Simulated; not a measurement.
## LuTlSeO (built on the sites of a database entry of LuTlSe2): phonons up a ladder of methods

Aim: how much do the phonons of LuTlSeO (built on the sites of a database entry of LuTlSe2) hang on the functional and the potentials, and what does each cost?

Program: an electronic-structure code. Level of theory: DFT PBEsol, scalar-relativistic, plane waves, PAW, in the first sound run; inputs show where later runs differ. Results are calculated unless marked as measured.

The structure was built from a prototype and need not be the compound's stable phase.

## 1. The structure

It takes space group R3m (No. 160, trigonal). Conventional cell: a = 3.954 Å, b = 3.954 Å, c = 22.502 Å, α = 90.00°, β = 90.00°, γ = 120.00°. Lu has 3 Se at 2.73 Å and 3 O at 2.73 Å nearest. Nearest to Tl lie 3 Se at 3.21 Å and 3 O at 3.21 Å. Nearest to O lie 3 Lu at 2.73 Å. Nearest to Se lie 3 Lu at 2.73 Å and 3 Tl at 3.21 Å. Farther neighbours and most contacts between anions are not listed.

## 2. Rough relaxation

A rough relaxation comes first, because large forces or stress need no tight tolerances yet.

Contents of input.yaml:

```yaml
crystal:
  lattice:
    - [1.97688, 1.14135, 7.50057]
    - [-1.97688, 1.14135, 7.50057]
    - [0.0, -2.28271, 7.50057]
  atoms:
    - { symbol: Lu, position: [0.0, 0.0, 0.0] }
    - { symbol: Tl, position: [0.5, 0.5, 0.5] }
    - { symbol: O, position: [0.73313184, 0.73313184, 0.73313184] }
    - { symbol: Se, position: [0.26686816, 0.26686816, 0.26686816] }
kpoints:
  mp_grid: { grid: [6, 6, 6] }
hamiltonian:
  xc: pbesol
scf:
  occupations: { method: gaussian, width: 0.1 }
output:
  forces: true
  stress: true
  eigenvalues: true
relax:
  adjacent_minimum: "off"
  f_tol: 0.05
  max_steps: 80
  cell: { stress_tol: 0.5 }
```

Run with:

```
$ dft run input.yaml --threads 8 --pin off --max-ram 14336MiB --backend cpu --events-out ev --progress --plain --runs-dir out
```

Numbers of over 12 decimals in the logs are rounded to 6 here.

Log:

```text
The last accepted step is kept in <dir> (removed where the run ends without a failure and the disk answers)
[...]
cell:  # Å, volume = 87.1803 Å³
    - [1.825242, 1.053802, 7.554173]
    - [-1.825242, 1.053802, 7.554173]
    - [0, -2.107609, 7.554173]
  atoms:
    - { symbol: Lu, position: [0.016086, 0.016086, 0.016086] }
    - { symbol: Tl, position: [0.508943, 0.508943, 0.508943] }
    - { symbol: O, position: [0.710515, 0.710515, 0.710515] }
    - { symbol: Se, position: [0.264455, 0.264455, 0.264455] }
[key lines of the parts left out:]
SCF converged after 6 iterations
Free energy (F): -31896.884798 eV
Fermi energy:    10.784043 eV
P = ⅓ Tr σ = -0.0954 GPa (-0.954 kbar)
```

The job ended after 48 s (8 threads of Arm Neoverse N1, shared host; peak memory 0.61 GiB).

The steps of the relaxation:

```csv
step,energy less that of the first step (eV),largest force component (eV/Å),pressure (GPa),volume (Å³)
1,0.0000,3.6843,-7.88,101.54
2,-1.0698,1.9970,-8.51,97.40
3,-1.8872,0.5781,-4.88,88.81
4,-1.8860,1.1744,6.69,78.40
5,-2.0467,0.4196,-0.91,84.74
6,-2.0714,0.2215,-0.29,84.61
7,-2.0869,0.1492,1.15,86.00
8,-2.0916,0.0655,0.24,86.83
9,-2.0899,0.1211,-0.27,87.31
10,-2.0919,0.0057,0.04,87.18
11*,-2.0847,0.0052,-0.10,87.18
```

Relaxation steps marked * repeat the geometry before them on a plane-wave basis chosen anew for their cell, so energy and pressure can jump there. Relaxation steps 4, 9 were tried and not accepted.

Forces are held to the 6 operations that the run works with; a distortion that breaks them can't arise in this run.

```csv
"conventional cell, symmetrised",before,after,change
a (Å),3.954,3.650,-7.7 %
b (Å),3.954,3.650,-7.7 %
c (Å),22.502,22.663,+0.7 %
volume (Å³/atom),25.39,21.80,-14.1 %
```

The atoms that moved most (Å, as changes of fractional coordinates times the final cell):

```csv
atom,dx,dy,dz,length
O3,0.000,0.000,-0.513,0.513
Lu1,0.000,0.000,0.365,0.365
Tl2,0.000,0.000,0.203,0.203
Se4,0.000,0.000,-0.055,0.055
```

This step gave:

* pressure: -0.09540 GPa
* volume per atom: 21.80 Å³
* gap on the k-mesh: 0.4685 eV
* direct gap on mesh: 1.599 eV

In this step the volume went from 25.39 to 21.80 Å³/atom.

## 3. Relaxation

Harmonic phonons are second derivatives at a point where the forces vanish, and they are wanted at zero stress, so atoms and cell are relaxed first.

Contents of input.yaml:

```yaml
crystal:
  lattice:
    - [1.8252415977, 1.0538020492, 7.5541733931]
    - [-1.8252415977, 1.0538020492, 7.5541733931]
    - [0.0, -2.1076091341, 7.5541726906]
  atoms:
    - { symbol: Lu, position: [0.0160860066, 0.0160860066, 0.0160860066] }
    - { symbol: Tl, position: [0.5089433994, 0.5089433994, 0.5089433994] }
    - { symbol: O, position: [0.7105154455, 0.7105154455, 0.7105154455] }
    - { symbol: Se, position: [0.2644551485, 0.2644551485, 0.2644551485] }
kpoints:
  mp_grid: { grid: [9, 9, 9] }
hamiltonian:
  xc: pbesol
scf:
  occupations: { method: gaussian, width: 0.02 }
output:
  forces: true
  stress: true
  eigenvalues: true
relax:
  adjacent_minimum: "off"
  f_tol: 0.005
  max_steps: 80
  cell: { stress_tol: 0.05 }
```

Log:

```text
[...]
Crystal: 4 atoms, lattice volume = 87.180 Å³
Basis set: ecut = 420 eV, 1675 PW (Γ), FFT grids on a1−a3, a2−a3, a3, exchange–correlation on 50×50×108 points (8 copies of the dense FFT grid, shifted against one another)
Bands: 36, of which v1, the nominal top of the filled ones, is band 30 counted from 1 (29 counted from 0)
Symmetry: 6 space group operations
[...]
--- Relaxed structure (5 steps of the walk, 4 accepted, 1 SCFs on fresh bases) ---
[...]
cell:  # Å, volume = 87.2806 Å³
    - [1.822533, 1.052238, 7.585357]
    - [-1.822533, 1.052238, 7.585357]
    - [0, -2.104482, 7.585357]
  atoms:
    - { symbol: Lu, position: [0.015920, 0.015920, 0.015920] }
    - { symbol: Tl, position: [0.509282, 0.509282, 0.509282] }
    - { symbol: O, position: [0.710319, 0.710319, 0.710319] }
    - { symbol: Se, position: [0.264480, 0.264480, 0.264480] }
[key lines of the parts left out:]
SCF converged after 6 iterations
Free energy (F): -31896.889936 eV
Fermi energy:    10.811618 eV
P = ⅓ Tr σ = 0.0069 GPa (0.069 kbar)
```

Wall time 49 s (8 threads); peak memory 0.67 GiB; 6.3 min of CPU time.

Step by step:

```csv
step,energy less that of the first step (eV),largest force component (eV/Å),pressure (GPa),volume (Å³)
1,0.0000,0.0094,-0.11,87.18
2,-0.0003,0.0194,0.02,87.06
3,-0.0003,0.0132,0.03,87.19
4,0.0000,0.0379,-0.02,87.36
5,-0.0002,0.0018,0.00,87.28
6*,-0.0003,0.0018,0.01,87.28
```

Relaxation steps marked * repeat the geometry before them on a plane-wave basis chosen anew for their cell, so energy and pressure can jump there. Relaxation step 4 was tried and not accepted.

The run keeps the 6 symmetry operations that it works with, so distortions that break them were not tested.

```csv
"conventional cell, symmetrised",before,after,change
a (Å),3.650,3.645,-0.1 %
b (Å),3.650,3.645,-0.1 %
c (Å),22.663,22.756,+0.4 %
volume (Å³/atom),21.80,21.82,+0.1 %
```

The relaxed structure:

```xyz
4
Lattice="1.8225 1.0522 7.5854 -1.8225 1.0522 7.5854 0.0000 -2.1045 7.5854" Properties=species:S:1:pos:R:3 pbc="T T T"
Lu    0.0000    0.0000    0.3623
Tl    0.0000    0.0000   11.5892
O     0.0000    0.0000   16.1641
Se    0.0000    0.0000    6.0185
```

Numbers from this step:

| Item | Value |
| --- | --- |
| pressure | 0.006914 GPa |
| gap on the k-mesh | 0.5554 eV |
| volume per atom | 21.82 Å³ |
| direct gap on mesh | 1.641 eV |

In this step the volume went from 21.80 to 21.82 Å³/atom.

## 4. Relaxing to small forces for the phonons

Phonons need a cell at rest on their own settings, so the relaxation is repeated with tight tolerances on forces and stress on the k mesh and occupations of the first response run.

Contents of input.yaml:

```yaml
crystal:
  lattice:
    - [1.8225332388, 1.0522383705, 7.5853574186]
    - [-1.8225332388, 1.0522383705, 7.5853574186]
    - [0.0, -2.1044817976, 7.5853567172]
  atoms:
    - { symbol: Lu, position: [0.0159201471, 0.0159201471, 0.0159201471] }
    - { symbol: Tl, position: [0.5092815963, 0.5092815963, 0.5092815963] }
    - { symbol: O, position: [0.7103185048, 0.7103185048, 0.7103185048] }
    - { symbol: Se, position: [0.2644797518, 0.2644797518, 0.2644797518] }
kpoints:
  mp_grid: { grid: [9, 9, 9] }
hamiltonian:
  xc: pbesol
scf:
  occupations: { method: fixed }
output:
  forces: true
  stress: true
  eigenvalues: true
  write_density: true
  write_potential: true
  elf: true
  volumetric_format: npy
relax:
  adjacent_minimum: "off"
  f_tol: 0.001
  max_steps: 60
  cell: { stress_tol: 0.01 }
```

Log:

```text
[...]
Crystal: 4 atoms, lattice volume = 87.281 Å³
Basis set: ecut = 420 eV, 1675 PW (Γ), FFT grids on a1−a2, a2, −a2+a3, exchange–correlation on 50×108×50 points (8 copies of the dense FFT grid, shifted against one another)
Bands: 36, of which v1, the nominal top of the filled ones, is band 30 counted from 1 (29 counted from 0)
Symmetry: 6 space group operations
[...]
--- Relaxed structure (5 steps of the walk, 5 accepted, 1 SCFs on fresh bases) ---
[...]
cell:  # Å, volume = 87.3716 Å³
    - [1.822421, 1.052174, 7.594206]
    - [-1.822421, 1.052174, 7.594206]
    - [0, -2.104352, 7.594205]
  atoms:
    - { symbol: Lu, position: [0.015868, 0.015868, 0.015868] }
    - { symbol: Tl, position: [0.509420, 0.509420, 0.509420] }
    - { symbol: O, position: [0.710216, 0.710216, 0.710216] }
    - { symbol: Se, position: [0.264497, 0.264497, 0.264497] }
[key lines of the parts left out:]
SCF converged after 7 iterations
Free energy (F): -31896.889931 eV
Fermi energy:    10.519509 eV
P = ⅓ Tr σ = 0.0021 GPa (0.021 kbar)
```

Run time: 58 s. Hardware: 8 threads; peak memory 0.67 GiB; 7.4 min of CPU time.

Step by step:

```csv
step,energy less that of the first step (eV),largest force component (eV/Å),pressure (GPa),volume (Å³)
1,0.0000,0.0019,0.01,87.28
2,0.0001,0.0025,0.00,87.33
3,0.0001,0.0031,-0.01,87.38
4,0.0001,0.0016,0.00,87.38
5,0.0001,0.0002,0.00,87.37
6*,0.0000,0.0002,0.00,87.37
```

Relaxation steps marked * repeat the geometry before them on a plane-wave basis chosen anew for their cell, so energy and pressure can jump there.

The run keeps the 6 symmetry operations that it works with, so distortions that break them were not tested.

```csv
"conventional cell, symmetrised",before,after,change
a (Å),3.645,3.645,-0.0 %
b (Å),3.645,3.645,-0.0 %
c (Å),22.756,22.783,+0.1 %
volume (Å³/atom),21.82,21.84,+0.1 %
```

Final coordinates:

```xyz
4
Lattice="1.8224 1.0522 7.5942 -1.8224 1.0522 7.5942 0.0000 -2.1044 7.5942" Properties=species:S:1:pos:R:3 pbc="T T T"
Lu    0.0000    0.0000    0.3615
Tl    0.0000    0.0000   11.6059
O     0.0000    0.0000   16.1806
Se    0.0000    0.0000    6.0259
```

This step gave:

```yaml
pressure: 0.002122 GPa
gap_on_the_k_mesh: 0.5567 eV
volume_per_atom: 21.84 Å³
direct_gap_on_mesh: 1.638 eV
```

Valence density in the ac plane of the conventional cell at fractional y = 0.000, with atoms of Lu and Tl and O and Se within 0.2 Å of it. It is the smooth field of the valence electrons, not physical close to the nuclei.

Values in e/Å³, 24 rows by 14 columns, each cell a mean:
```
28 18  6  1  0  0  0  0  0  0  1  2 10 22
 1  1  0  0  0  0  0  0  0  0  0  0  0  1
 0  0  0  0  0  0  0  0  0  0  0  0  0  0
 0  0  0  0  0  0  0  0  0  0  0  0  0  0
 0  0  0  0  0  0  0  0  0  0  0  0  0  0
 4  3  1  0  0  0  0  0  0  0  0  1  1  3
22 12  3  1  0  0  0  0  0  0  1  1  5 16
 0  0  0  0  0  0  0  0  0  0  0  0  0  0
 0  0  0  0  0  0  0  0  0  0  0  0  0  0
 0  0  0  0  0  0  0  0  0  0  0  0  0  0
 0  0  0  0  0  0  0  0  0  0  0  0  0  0
 3  3  2  1  0  0  0  0  0  0  0  1  2  3
 6  4  2  1  0  0  0  0  0  0  1  1  3  5
 0  0  0  0  0  0  0  0  0  0  0  0  0  0
 0  0  0  0  0  0  0  0  0  0  0  0  0  0
 0  0  0  0  0  0  0  0  0  0  0  0  0  0
 4  3  1  1  0  0  0  0  0  0  0  1  2  3
 3  2  1  0  0  0  0  0  0  0  0  1  2  3
 0  0  0  0  0  0  0  0  0  0  0  0  0  0
 0  0  0  0  0  0  0  0  0  0  0  0  0  0
 0  0  0  0  0  0  0  0  0  0  0  0  0  0
 0  0  0  0  0  0  0  0  0  0  0  0  0  0
 0  0  0  0  0  0  0  0  0  0  0  0  0  0
 6  4  2  1  0  0  0  0  0  0  0  1  2  5
```
Columns run along a (3.6 Å), rows up along c (22.8 Å), edges of the conventional cell, whose origin can differ from the input's. Atoms in or near the plane, at fractional coordinates: Lu at (0.00, 0.98), Tl at (0.00, 0.49), O at (0.00, 0.29), Se at (0.00, 0.74).

ELF in the ac plane of the conventional cell at fractional y = 0.000, with atoms of Lu and Tl and O and Se within 0.2 Å of it. It is the smooth field of the valence electrons, not physical close to the nuclei.

Ten even steps from '0' (0.02) to '9' (0.84), each cell a mean:
```
99851234312699
32101344420123
00000111110000
00123444433100
32222333322222
77875311246787
45898521378975
77643100013567
11000111110001
00001223221000
33221000011233
23444210134432
11343211123421
22224566643222
00146889875310
22111223221112
78852111113688
88863100014788
22111111110112
00123444433100
00112333322100
00124555543200
00246888876310
66421233322356
```
Columns run along a (3.6 Å), rows up along c (22.8 Å), edges of the conventional cell, whose origin can differ from the input's. Atoms in or near the plane, at fractional coordinates: Lu at (0.00, 0.98), Tl at (0.00, 0.49), O at (0.00, 0.29), Se at (0.00, 0.74).

Electrostatic potential energy in the ac plane of the conventional cell at fractional y = 0.000, with atoms of Lu and Tl and O and Se within 0.2 Å of it. With pseudopotentials it is smooth inside the atoms' cores, unlike the true potential.

Ten even steps from '_' (-36 eV) to '@' (15 eV), each cell a mean:
```
______==##%%@@@@@@%%**::____
****##%%@@@@@@@@@@@@@@%%##**
@@@@@@@@@@@@@@@@@@@@@@@@@@@@
@@@@@@@@@@%%%%%%%%%%@@@@@@@@
@@@@@@@@%%%%####%%%%@@@@@@@@
******%%@@@@@@@@@@@@%%##****
##**++**%%@@@@@@@@@@##++**##
%%%%%%%%@@%%%%%%%%%%@@%%%%%%
@@@@@@@@%%%%######%%%%@@@@@@
@@@@@@@@@@@@@@@@@@@@@@@@@@@@
@@@@@@@@@@@@@@@@@@@@@@@@@@@@
..::--**%%@@@@@@@@@@##++--::
____..==##@@@@@@@@%%##--..__
%%%%%%@@@@@@@@@@@@@@@@@@%%%%
@@@@@@@@@@@@%%%%%%@@@@@@@@@@
@@@@@@@@@@%%%%%%%%%%@@@@@@@@
--==##%%%%%%######%%%%%%++--
==++##@@@@@@@@@@@@@@@@@@**==
@@@@@@@@@@@@@@@@@@@@@@@@@@@@
@@@@@@@@@@%%%%%%%%%%@@@@@@@@
@@@@@@@@%%%%####%%%%@@@@@@@@
@@@@@@@@@@@@@@%%@@@@@@@@@@@@
@@@@@@@@@@@@%%%%%%@@@@@@@@@@
::--==##%%@@@@@@@@%%%%**==--
```
Columns run along a (3.6 Å; values clipped at the 3rd and 97th percentile), rows up along c (22.8 Å), edges of the conventional cell, whose origin can differ from the input's. Atoms in or near the plane, at fractional coordinates: Lu at (0.00, 0.98), Tl at (0.00, 0.49), O at (0.00, 0.29), Se at (0.00, 0.74).

The largest force component left is 0.20 meV/Å and the pressure is 0.002 GPa, within the tolerances set. The cell now holds 21.84 Å³/atom.

[end of part 1 of 3]

[Logs are printed without paths, hosts, clocks, repeated set-up lines and the standing remarks that a program may print on its own settings, such as how far it seeks lower states.]

[Hosts, paths, dates, database ids (printed as entryN), source tags and the programs' standing remarks are cut or masked in the printed files.]
